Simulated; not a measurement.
# A thicker film of BeTe (110) from two thinner ones

In a field along its normal an insulating film takes a dipole p. Written as a length, p/(ε₀AE), it should grow by 1 − 1/ε for each ångström added.

How it was computed: unnamed code, plane waves with PAW datasets (the program's set soft_2), PBE; zincblende films relaxed at a bulk in-plane lattice constant near the measured one, then held in weak fields of both signs with a dipole correction (A is the cell's area, E the outer field).

| run | distance between the outer atoms (Å) | p/(ε₀AE) (Å) |
| --- | --- | --- |
| 5 units | 8.352 | 9.491 |
| 8 units | 14.387 | 14.719 |
| 12 units | 22.418 | ? |

Q: Estimate the withheld value from the rows shown.

Two rows fix a line: slope = (14.719 − 9.491) / (14.387 − 8.352) = 0.8663, intercept 2.2556. That slope means ε = 1/(1 − 0.8663) = 7.48. At 22.418 it gives 0.8663 × 22.418 + 2.2556 = 21.676 Å, beyond the rows fitted. Rounding of the rows alone allows about ±0.003 Å there; two rows can't show whether the line holds.

The run itself gives 21.675 Å: a miss of −0.001 Å, or 0.0 % of the value. The length is met to within 1 %, though ε is more sensitive than the length: the two thickest films give ε = 7.47.

Caveats: This is the electronic response alone. A unit is one step of the cut along the normal (a plane, a pair of planes or a cell), and the layers relax along it, away from their bulk spacing where the functional's lattice constant differs from the one held.

Measured cost of this study's runs, whether or not they are used above (BeTe), all on 4 threads of Arm Neoverse V2, shared host:

| run | level | atoms | k-mesh | cutoff | runs | wall time |
| --- | --- | --- | --- | --- | --- | --- |
| relaxation of atoms | PBE | 10 | 8×6×1 | 420 eV | 3 | 47 to 74 s each |
| SCF | PBE | 10 | 8×6×1 | 420 eV | 3 | 19 to 22 s each |
| relaxation of atoms | PBE | 16 | 8×6×1 | 420 eV | 1 | 3 min |
| SCF | PBE | 16 | 8×6×1 | 420 eV | 3 | 47 to 54 s each |
| relaxation of atoms | PBE | 24 | 8×6×1 | 420 eV | 3 | 3.8 to 6.6 min each |
| SCF and DOS | PBE | 24 | 8×6×1 | 420 eV | 1 | 1.7 min |
| SCF | PBE | 24 | 8×6×1 | 420 eV | 2 | 1.9 min each |
| SCF and bands | PBE | 2 | 10×10×10 | 420 eV | 1 | 1.7 s |
| align-bands (post-processing) | PBE | 24 | – | – | 2 | 0.06 to 0.07 s each |
| SCF | HSE06 | 2 | 6×6×6 | 420 eV | 1 | 5 s |
